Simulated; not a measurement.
Records of electronic-structure calculations.

```
! title: W2COS MXene monolayer in a perpendicular field
! method: plane-wave DFT, PBE-D3(BJ), built-in PAW (and 1 further level or step)
! program: unnamed code
! settings of one run: cutoff 420 eV, 18×18×1 k-mesh, smearing width 0.02585 eV, 1 layers, stack W2COS MXene monolayer
! cost: 4 runs, 3.1 min in all on 2 threads of Intel Xeon Platinum 8375C at 2.90GHz (Ice Lake), shared host (the runs of this entry)
! notes: The program’s warnings: xc potential rough in thin density. There is no gap over 0.03 eV, with or without the field. The main runs have no spin polarisation; a magnetic state could lie lower and would change these results. Spin-orbit coupling is left out, which matters for the bands of elements this heavy. The MXene’s terminations sit over the metal atoms of its far layer; the site over carbon or nitrogen, which some compounds prefer, was not run.
! gap without field: none
! work function, upper face: 5.76 eV
! step between the vacuum levels: 0.843 eV
! equivalent conductor thickness, atoms held: 6.44 Å
CELL_PARAMETERS angstrom
3.15956 0.00000 0.00000
-1.57978 2.73626 0.00000
0.00000 0.00000 22.95438
ATOMIC_POSITIONS crystal
S 0.33333 0.66667 0.39208
W 0.66667 0.33333 0.46406
C 0.00000 0.00000 0.51277
W 0.33333 0.66667 0.55944
O 0.66667 0.33333 0.60792
```

```
! title: F-SiSi-F chair monolayer in a perpendicular field
! method: plane-wave DFT, PBE-D3(BJ), built-in PAW (and 1 further level or step)
! program: unnamed code
! settings of one run: cutoff 420 eV, 18×18×1 k-mesh, smearing width 0.02585 eV, 1 layers, stack F-SiSi-F chair monolayer
! cost: 4 runs, 86 s in all on 2 threads of Intel Xeon Platinum 8375C at 2.90GHz (Ice Lake), shared host (the runs of this entry)
! notes: The program’s warnings: xc potential rough in thin density. Semilocal functionals give gaps that are too small, and excitons are not included.
! gap without field: 0.647 eV
! ionisation energy, upper face: 6.42 eV
! electron affinity, upper face: 5.78 eV
! equivalent conductor thickness, atoms held: 3.30 Å
CELL_PARAMETERS angstrom
3.93679 0.00000 0.00000
-1.96840 3.40936 0.00000
0.00000 0.00000 21.96167
ATOMIC_POSITIONS crystal
F 0.66667 0.33333 0.40980
Si 0.66667 0.33333 0.48387
Si 0.33333 0.66667 0.51613
F 0.33333 0.66667 0.59020
```

[Logs are printed without paths, hosts, clocks, repeated set-up lines and the standing remarks that a program may print on its own settings, such as how far it seeks lower states.]

[Hosts, paths, dates, database ids (printed as entryN), source tags and the programs' standing remarks are cut or masked in the printed files.]

[Maps of the electrostatic potential energy from the program leave out the sawtooth potential of an applied field or a dipole correction, so their vacuum need not be flat; planar profiles and work functions include it.]
